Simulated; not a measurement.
# Barriers and T(E) in SiC/NbB2, part 5 of 5

Aim: where the metal's Fermi level sits in the semiconductor's gap in SiC/NbB2, and what the stack passes. The semiconductor is SiC zinc blende(111), undoped, with its far face capped by hydrogen, and the metal is NbB2 AlB2(0001), in direct contact. After relaxation the nearest pair at the metal is Nb–Si at 2.99 Å, at a slant. The common net has a side of 3.097 Å, which strains the semiconductor by +0.0 % and the metal by -0.4 %, against typed lattice constants near PBE's. The first steps treat the bulk crystals alone.

PBE DFT, plane waves, PAW files (the session's first sound run).

So far, potential step in the lower lead (meV): step 5 (the contact's transmission, atomic planes in the barrier 6 …) 0.6.

## 9. The first cell with another functional, cutoff 500 eV

This step: r2SCAN DFT, plane waves, PAW files; ballistic transmission by layer matching between semi-infinite leads.

System of this step: SiC/NbB2. The cell holds 49 atoms: 13 C, 13 Si, 8 Nb, 14 B and 1 H. Its edges and angles: a = 3.097 Å, b = 3.097 Å, c = 85.820 Å, α = 90.0°, β = 90.0°, γ = 120.0°. Regions: left electrode, 20 atoms (10 C and 10 Si); barrier, 6 atoms (3 C and 3 Si); right electrode, 22 atoms (8 Nb and 14 B). Vacuum lies along c.

r2SCAN opens the gap somewhat, so the first cell is run again with it to see how the barriers share the change.

input.yaml reads:

```yaml
crystal:
  lattice:
    - [3.097, 0.0, 0.0]
    - [-1.5485, 2.6820806755, 0.0]
    - [0.0, 0.0, 85.8203772557]
  atoms:
    - { symbol: C, position: [0.66666667, 0.33333333, 0.1759488886] }
    - { symbol: Si, position: [0.0, 0.0, 0.183314381] }
    - { symbol: C, position: [0.0, 0.0, 0.2054135975] }
    - { symbol: Si, position: [0.33333333, 0.66666667, 0.2127790899] }
    - { symbol: C, position: [0.33333333, 0.66666667, 0.2348783064] }
    - { symbol: Si, position: [0.66666667, 0.33333333, 0.2422437987] }
    - { symbol: C, position: [0.66666667, 0.33333333, 0.2643430152] }
    - { symbol: Si, position: [0.0, 0.0, 0.2717085076] }
    - { symbol: C, position: [0.0, 0.0, 0.2938077241] }
    - { symbol: Si, position: [0.33333333, 0.66666667, 0.3011732165] }
    - { symbol: C, position: [0.33333333, 0.66666667, 0.323272433] }
    - { symbol: Si, position: [0.66666667, 0.33333333, 0.3306379253] }
    - { symbol: C, position: [0.66666667, 0.33333333, 0.3527371418] }
    - { symbol: Si, position: [0.0, 0.0, 0.3601026342] }
    - { symbol: C, position: [0.0, 0.0, 0.3822018507] }
    - { symbol: Si, position: [0.33333333, 0.66666667, 0.3895673431] }
    - { symbol: C, position: [0.33333333, 0.66666667, 0.4116665596] }
    - { symbol: Si, position: [0.66666667, 0.33333333, 0.4190320519] }
    - { symbol: C, position: [0.66666667, 0.33333333, 0.4411253449] }
    - { symbol: Si, position: [0.0, 0.0, 0.4484878138] }
    - { symbol: C, position: [0.0, 0.0, 0.4705870133] }
    - { symbol: Si, position: [0.33333333, 0.66666667, 0.4779493601] }
    - { symbol: C, position: [0.33333333, 0.66666667, 0.5000637638] }
    - { symbol: Si, position: [0.66666667, 0.33333333, 0.5073963452] }
    - { symbol: C, position: [0.66666667, 0.33333333, 0.5295484276] }
    - { symbol: Si, position: [0.0, 0.0, 0.5376121633] }
    - { symbol: Nb, position: [0.33333333, 0.66666667, 0.5655034012] }
    - { symbol: B, position: [0.66666667, 0.33333333, 0.5837844281] }
    - { symbol: B, position: [0.0, 0.0, 0.5835882462] }
    - { symbol: Nb, position: [0.33333333, 0.66666667, 0.6032454879] }
    - { symbol: B, position: [0.66666667, 0.33333333, 0.6227140789] }
    - { symbol: B, position: [0.0, 0.0, 0.6227140789] }
    - { symbol: Nb, position: [0.33333333, 0.66666667, 0.6421826699] }
    - { symbol: B, position: [0.66666667, 0.33333333, 0.6616512609] }
    - { symbol: B, position: [0.0, 0.0, 0.6616512609] }
    - { symbol: Nb, position: [0.33333333, 0.66666667, 0.681119852] }
    - { symbol: B, position: [0.66666667, 0.33333333, 0.700588443] }
    - { symbol: B, position: [0.0, 0.0, 0.700588443] }
    - { symbol: Nb, position: [0.33333333, 0.66666667, 0.720057034] }
    - { symbol: B, position: [0.66666667, 0.33333333, 0.739525625] }
    - { symbol: B, position: [0.0, 0.0, 0.739525625] }
    - { symbol: Nb, position: [0.33333333, 0.66666667, 0.758994216] }
    - { symbol: B, position: [0.66666667, 0.33333333, 0.778462807] }
    - { symbol: B, position: [0.0, 0.0, 0.778462807] }
    - { symbol: Nb, position: [0.33333333, 0.66666667, 0.797931398] }
    - { symbol: B, position: [0.66666667, 0.33333333, 0.8173999891] }
    - { symbol: B, position: [0.0, 0.0, 0.8173999891] }
    - { symbol: Nb, position: [0.33333333, 0.66666667, 0.8368685801] }
    - { symbol: H, position: [0.66666667, 0.33333333, 0.1631314199] }
kpoints:
  mp_grid: { grid: [12, 12, 1] }
scf:
  occupations: { method: fermi_dirac, width: 0.1 }
  max_iter: 150
hamiltonian:
  xc: r2scan
efield:
  axis: 3
  dipole_correction: true
output:
  transmission:
    kmesh: [18, 18]
    e_range: [-2.5, 2.5]
    de: 0.05
    leads: [[8, 10], [36, 39]]
  dos: { projected: true, e_range: [-6, 5], de: 0.05 }
  write_potential: true
  write_density: true
  volumetric_format: npy
```

Command:

```bash
dft run input.yaml --threads 4 --pin off --max-ram 12288MiB --backend cpu --events-out ev --progress --plain --runs-dir out
```

Numbers of over 12 decimals in the logs are rounded to 6 here.

What it wrote:

```text
[...]
Crystal: 49 atoms, lattice volume = 712.859 Å³
Basis set: ecut = 500 eV, 18205 PW (Γ), exchange–correlation on 96×96×2560 points (64 copies of the dense FFT grid, shifted against one another)
Bands: 175, of which v1, the nominal top of the filled ones, is band 126 counted from 1 (125 counted from 0)
Symmetry: 6 space group operations
[...]
k-points: 19 of 144 (time reversal used)
[...]
SCF iter   1: F=—  HF=-50317.392726 eV  |F-HF|=—  |Δ(HF+E_count)|=         —  Δρ=7.22e-3  dr2=1.70e1  dr2_τ=4.32e0  ethr=1.77e-3  p=-0.101 e·Å  D=-2.57e-2 V/Å  ΔV_dip=2.20 eV  dr2_dipole=4.36e0  V_vac-E_F(+/−)=4.58/2.38 eV  ⟨swp⟩=10.7  Hψ=19560  notcnv=0  defer=246
[...]
SCF iter  31: F=-50318.076848 eV  HF=-50318.076848 eV  |F-HF|=1.99e-8  |Δ(HF+E_count)|=   6.93e-9  Δρ=4.56e-7  dr2=2.02e-8  dr2_τ=1.59e-10  ethr=6.55e-12  p=-0.058 e·Å  D=-1.47e-2 V/Å  ΔV_dip=1.26 eV  dr2_dipole=3.00e-10  V_vac-E_F(+/−)=4.64/3.38 eV  ⟨swp⟩=13.0  Hψ=6975  notcnv=0
SCF 1 converged in 31 iterations: F = -50318.076848 eV  dr2 = 2.02e-8
[...]
transmission: 194 of 1924 steps passed
transmission: 386 of 1924 steps passed
[...]
transmission: 1924 of 1924 steps passed
[...]
SCF converged after 31 iterations
an eigenvalue changed by more than its tolerance at an iteration that met the thresholds in force, so the SCF went on 2 times, its first undamped step at iteration 25: the last check found none over its tolerance
Free energy (F): -50318.076848 eV
[...]
Internal energy: -50317.764649 eV  (E = F + TS)
E sigma→0 (E₀):  -50317.920749 eV
Entropy (-TS):   -0.312199 eV (-6.371 meV/atom)
Fermi energy:    8.157478 eV
Dipole field:    D = -0.014666 V/Å  (p = -0.057777 e·Å, saw-weighted, corrected)
Work function:   Φ+ = 4.6407 eV   Φ− = 3.3821 eV
[...]
--- Band table (eV; the first three rows and the last of 19) ---
  k-point 0: bands = [... 122 lower, 7.2099, 7.2099, 7.3379, 7.5077, 7.5488, 7.5488, 7.7002, 7.7002, ... 45 higher]
  k-point 1: bands = [... 122 lower, 7.2206, 7.3263, 7.3908, 7.3978, 7.6500, 7.8467, 7.9589, 8.0327, ... 45 higher]
  k-point 2: bands = [... 122 lower, 7.5216, 7.5501, 7.6794, 7.8838, 8.0308, 8.1104, 8.1638, 8.1814, ... 45 higher]
  k-point 18: bands = [... 122 lower, 7.4268, 8.3625, 8.3910, 8.8749, 8.9675, 8.9732, 9.4544, 9.5118, ... 45 higher]
--- Transmission ---
  basis      : 85 plane waves across, 52 finite elements along
  points     : 37, standing for a mesh of 18 x 18
[...]
channels       : 0.000000e0 a spin
[...]
slowest decay  : 0.2072 /Å at (0.5000, 0.0000)
[...]
channels       : 1.342593e0 a spin
[...]
slowest decay  : 0.1008 /Å at (0.2778, 0.0000)
  junction   : crystal 0 to crystal 1, 31.54 to 58.71 Å
    transmission   : 0.000000e0 a spin
[...]
```

Wall time 7 min (4 threads of AMD EPYC 7R13 (Zen 3), shared host); peak memory 6.3 GiB.

This step gave:

```yaml
free_energy: -50318.0768 eV
fermi_energy: 8.157 eV
channels_of_the_upper_lead: 1.343
potential_step_in_the_lower_lead: 0.5 meV
potential_step_in_the_upper_lead: 12.2 meV
work_function_upper_face: 4.641 eV
work_function_lower_face: 3.382 eV
dipole_moment: -0.05778 e·Å
dipole_field: -0.01467 V/Å
```

One spin. Transmission, zone mean against energy, zero at the Fermi level:

```
energy (eV)  transmission, zone mean
     -2.400                    0.115
     -2.200                   0.0550
     -2.000                   0.0554
     -1.800                   0.0276
     -1.600                   0.0353
     -1.500                   0.0672
     -1.400                   0.0542
     -1.200                   0.0467
     -1.000                        0
     -0.800                        0
     -0.600                        0
     -0.400                        0
     -0.200                        0
      0.000                        0
      0.200                        0
      0.400                        0
      0.600                        0
      0.800                  0.00167
      1.000                  0.00939
      1.200                   0.0115
      1.400                   0.0285
      1.600                   0.0526
      1.700                   0.0614
      1.800                   0.0606
      2.000                   0.0484
      2.200                   0.0234
      2.400                    0.136
```

One spin. Table of open channels, zone mean by energy, zero at the Fermi level:

```
energy (eV)  lower lead  upper lead
     -2.400        1.35       0.343
     -2.200        1.21       0.231
     -2.000       0.972       0.188
     -1.800       0.676       0.244
     -1.600       0.472       0.380
     -1.400       0.306       0.528
     -1.200       0.157       0.682
     -1.000           0       0.830
     -0.800           0       0.904
     -0.600           0        1.03
     -0.400           0        1.03
     -0.200           0        1.26
      0.000           0        1.34
      0.200           0        1.58
      0.400           0        1.69
      0.600           0        1.79
      0.800     0.00926        1.94
      1.000      0.0648        2.00
      1.200       0.102        1.98
      1.400       0.139        1.77
      1.600       0.176        1.77
      1.800       0.213        1.77
      2.000       0.306        1.93
      2.200       0.343        1.74
      2.400       0.435        2.06
```

Projected DOS an atom over height of the atomic layer and energy from the Fermi level. Layers: H C Si C Si C Si C Si C Si C Si C Si C Si C Si C Si C Si C Si C Si Nb B2 Nb B2 Nb B2 Nb B2 Nb B2 Nb B2 Nb B2 Nb; projections on atoms miss part of the total, and the computed bands can run out at the top of the range; a column is the mean of 3 neighbouring layers, the last of those left over.

Values in states/eV, 22 rows by 14 columns, each cell a mean:
```
0.26 0.27 0.30 0.26 0.31 0.26 0.31 0.24 0.37 0.41 0.34 0.43 0.34 0.33
0.21 0.26 0.35 0.28 0.34 0.28 0.34 0.25 0.32 0.55 0.27 0.33 0.27 0.41
0.17 0.15 0.17 0.15 0.17 0.15 0.17 0.15 0.24 0.66 0.34 0.47 0.35 0.79
0.10 0.14 0.15 0.12 0.14 0.13 0.16 0.14 0.18 0.81 0.46 0.69 0.43 0.83
0.05 0.10 0.12 0.11 0.13 0.11 0.12 0.10 0.15 1.02 0.65 1.07 0.69 0.95
0.03 0.08 0.08 0.07 0.07 0.07 0.08 0.08 0.10 0.71 0.58 1.01 0.58 0.70
0.01 0.05 0.06 0.05 0.06 0.05 0.06 0.04 0.04 0.58 0.46 0.70 0.45 0.97
0.00 0.02 0.04 0.03 0.04 0.03 0.04 0.02 0.04 0.69 0.47 0.73 0.45 0.93
0.00 0.00 0.00 0.00 0.01 0.00 0.00 0.01 0.06 0.67 0.41 0.68 0.40 0.75
0.00 0.00 0.00 0.00 0.00 0.00 0.00 0.02 0.15 0.76 0.35 0.64 0.38 0.70
0.00 0.00 0.00 0.00 0.00 0.00 0.00 0.02 0.10 0.61 0.28 0.44 0.29 0.75
0.02 0.01 0.00 0.00 0.00 0.01 0.01 0.03 0.06 0.34 0.21 0.36 0.19 0.68
0.11 0.13 0.09 0.17 0.10 0.16 0.09 0.16 0.13 0.35 0.12 0.23 0.13 0.54
0.19 0.31 0.23 0.34 0.21 0.35 0.22 0.36 0.44 0.37 0.09 0.12 0.07 0.13
0.28 0.56 0.38 0.56 0.38 0.55 0.37 0.46 0.32 0.29 0.11 0.18 0.12 0.34
0.33 0.63 0.41 0.58 0.42 0.58 0.44 0.58 0.41 0.42 0.15 0.26 0.15 0.43
0.31 0.61 0.44 0.59 0.44 0.59 0.43 0.60 0.38 0.53 0.26 0.39 0.26 0.52
0.33 0.62 0.48 0.60 0.46 0.60 0.46 0.61 0.41 0.61 0.38 0.50 0.38 0.46
0.29 0.59 0.46 0.55 0.47 0.56 0.46 0.58 0.42 0.59 0.57 0.72 0.57 0.57
0.33 0.49 0.36 0.46 0.37 0.44 0.38 0.45 0.39 0.65 0.75 0.80 0.72 0.62
0.31 0.35 0.31 0.37 0.30 0.37 0.30 0.37 0.36 0.49 0.57 0.68 0.59 0.45
0.38 0.31 0.32 0.37 0.33 0.38 0.32 0.40 0.35 0.38 0.40 0.43 0.39 0.35
```
Columns: height of the atomic layer (Å) from 14.9 to 70.2 (not evenly spaced); rows upwards: energy from the Fermi level (eV) from -6 to 5.

The semiconductor's channels close between -1.05 and +0.75 eV. In the worse lead the potential repeats within 12 meV, which the program lets pass.

## 10. The same cell, other settings

This step: PBE DFT, plane waves, PAW files; ballistic transmission by layer matching between semi-infinite leads; changed: output.transmission.kmesh = [9, 9], output.transmission.e_range = [0, 2], output.transmission.de = 0.02.

This run repeats an earlier one, its twin (the mis run, 6 atomic planes between the electrodes), with three settings changed (output.transmission.kmesh, output.transmission.e_range, output.transmission.de; files written aside). It is meant to test whether the mesh across the current is converged and what the energy window and step decide. Where the input is shown as a difference, that is against the step before, not the twin.

Changes to input.yaml since step 9:

```diff
@@ -61,3 +61,3 @@
 hamiltonian:
-  xc: r2scan
+  xc: pbe
 efield:
@@ -67,5 +67,5 @@
   transmission:
-    kmesh: [18, 18]
-    e_range: [-2.5, 2.5]
-    de: 0.05
+    kmesh: [9, 9]
+    e_range: [0, 2]
+    de: 0.02
     leads: [[8, 10], [36, 39]]
```

What it wrote:

```text
[...]
Crystal: 49 atoms, lattice volume = 712.859 Å³
Basis set: ecut = 420 eV, 13859 PW (Γ)
Bands: 175, of which v1, the nominal top of the filled ones, is band 126 counted from 1 (125 counted from 0)
Symmetry: 6 space group operations
[...]
k-points: 19 of 144 (time reversal used)
[...]
SCF iter   1: F=—  HF=-50163.908277 eV  |F-HF|=—  |Δ(HF+E_count)|=         —  Δρ=4.86e-3  dr2=1.50e1  ethr=1.77e-3  p=-0.101 e·Å  D=-2.57e-2 V/Å  ΔV_dip=2.20 eV  dr2_dipole=4.45e0  V_vac-E_F(+/−)=4.71/2.51 eV  ⟨swp⟩=11.4  Hψ=19411  notcnv=0  defer=199
[...]
SCF iter  19: F=-50163.788503 eV  HF=-50163.788503 eV  |F-HF|=8.22e-8  |Δ(HF+E_count)|=   2.77e-8  Δρ=1.41e-6  dr2=7.15e-8  ethr=3.98e-11  p=-0.056 e·Å  D=-1.41e-2 V/Å  ΔV_dip=1.21 eV  dr2_dipole=2.44e-8  V_vac-E_F(+/−)=4.60/3.39 eV  ⟨swp⟩=31.6  Hψ=18114  notcnv=0
SCF 1 converged in 19 iterations: F = -50163.788503 eV  dr2 = 7.15e-8
[...]
transmission: 60 of 600 steps passed
transmission: 120 of 600 steps passed
[...]
transmission: 600 of 600 steps passed
[...]
SCF converged after 19 iterations
Free energy (F): -50163.788503 eV
[...]
Internal energy: -50163.455534 eV  (E = F + TS)
E sigma→0 (E₀):  -50163.622019 eV
Entropy (-TS):   -0.332969 eV (-6.795 meV/atom)
Fermi energy:    8.103094 eV
Dipole field:    D = -0.014252 V/Å  (p = -0.056146 e·Å, saw-weighted, corrected)
Work function:   Φ+ = 4.6067 eV   Φ− = 3.3836 eV
[...]
--- Band table (eV; the first three rows and the last of 19) ---
  k-point 0: bands = [... 122 lower, 7.3180, 7.3361, 7.3361, 7.5395, 7.5395, 7.5769, 7.6596, 7.6596, ... 45 higher]
  k-point 1: bands = [... 122 lower, 7.3063, 7.3196, 7.3791, 7.3917, 7.6225, 7.8091, 7.9193, 7.9768, ... 45 higher]
  k-point 2: bands = [... 122 lower, 7.5033, 7.5307, 7.6515, 7.8462, 7.9800, 8.0647, 8.0956, 8.1032, ... 45 higher]
  k-point 18: bands = [... 122 lower, 7.4385, 8.3163, 8.3422, 8.7989, 8.8418, 8.8898, 9.3029, 9.3966, ... 45 higher]
--- Transmission ---
  basis      : 73 plane waves across, 50 finite elements along
  points     : 12, standing for a mesh of 9 x 9
[...]
channels       : 0.000000e0 a spin
[...]
slowest decay  : 0.1960 /Å at (0.0000, 0.0000)
[...]
channels       : 1.246914e0 a spin
[...]
slowest decay  : 0.0357 /Å at (0.3333, 0.3333)
  junction   : crystal 0 to crystal 1, 31.54 to 58.71 Å
    transmission   : 0.000000e0 a spin
[...]
```

Run time: 2.8 min. Hardware: 4 threads; peak memory 4.2 GiB; 11 min of CPU time.

Residual by cycle:

cycle, log10 residual and a bar from the least value:
```
        1        1.2 ##############################
        3        0.9 #############################
        4        0.3 ###########################
        6       -1.8 ###################
        8       -2.1 ##################
        9       -2.1 ##################
       11       -3.0 ###############
       12       -3.4 ##############
       14       -4.5 ##########
       16       -5.4 ######
       17       -5.9 #####
       19       -7.1
```

The run finished with changed settings (output.transmission.kmesh = [9, 9], output.transmission.e_range = [0, 2] and output.transmission.de = 0.02); it serves as a test.

The mean transmission between +0.00 and +2.00 eV (each run's own grid, so a coarse step samples sharp features differently) is 0.0236 against 0.0219 in the twin: a change of +8 %, at 0.59 times the CPU time.

The two runs compared:

```
                  quantity  this run  sound run  difference
channels of the upper lead    1.2469     1.3302     -0.0833
```

The two runs differ clearly in the channels of the upper lead: 1.25 against 1.33.

## 11. What came out

- valence edge of the semiconductor lead against the Fermi level, 6 planes: -0.85 eV
- conduction edge of the semiconductor lead against the Fermi level, 6 planes: +0.60 eV
- valence edge of the semiconductor lead against the Fermi level, 10 planes: -0.90 eV
- conduction edge of the semiconductor lead against the Fermi level, 10 planes: +0.55 eV
- valence edge of the semiconductor lead against the Fermi level, 14 planes: -0.95 eV
- conduction edge of the semiconductor lead against the Fermi level, 14 planes: +0.50 eV
- valence edge of the semiconductor lead against the Fermi level, r2SCAN: -1.05 eV
- conduction edge of the semiconductor lead against the Fermi level, r2SCAN: +0.75 eV

What this shows: The metal's Fermi level lies in the gap of the semiconductor, 0.60 eV under the first conduction channel and 0.85 eV over the last valence one, as read in the lead, away from the contact; bands can bend on the way there. The edges are read from the typed mesh and energy grid, to 0.05 eV at best. Adding 8 atomic planes to the layer under the metal moves the conduction edge by -0.10 eV. The added planes are copies of a relaxed pair, not bulk, so this is no clean test of a field. r2SCAN moves the edges to -1.05 and +0.75 eV, 1.80 eV apart on the grid against 1.45 eV. The semiconductor is undoped and only a few nanometres thick, with its far face capped by hydrogen. A semilocal functional narrows gaps, and the two barriers add up to the gap, so their sum is too small. No spin-orbit coupling, phonons, disorder or image charges enter; the interfaces are ordered, one cell wide and lattice-matched by strain. Semilocal gaps are too small, which can bring a band edge of the barrier nearer to the Fermi level than it is.

[Logs are printed without paths, hosts, clocks, repeated set-up lines and the standing remarks that a program may print on its own settings, such as how far it seeks lower states.]

[Hosts, paths, dates, database ids (printed as entryN), source tags and the programs' standing remarks are cut or masked in the printed files.]
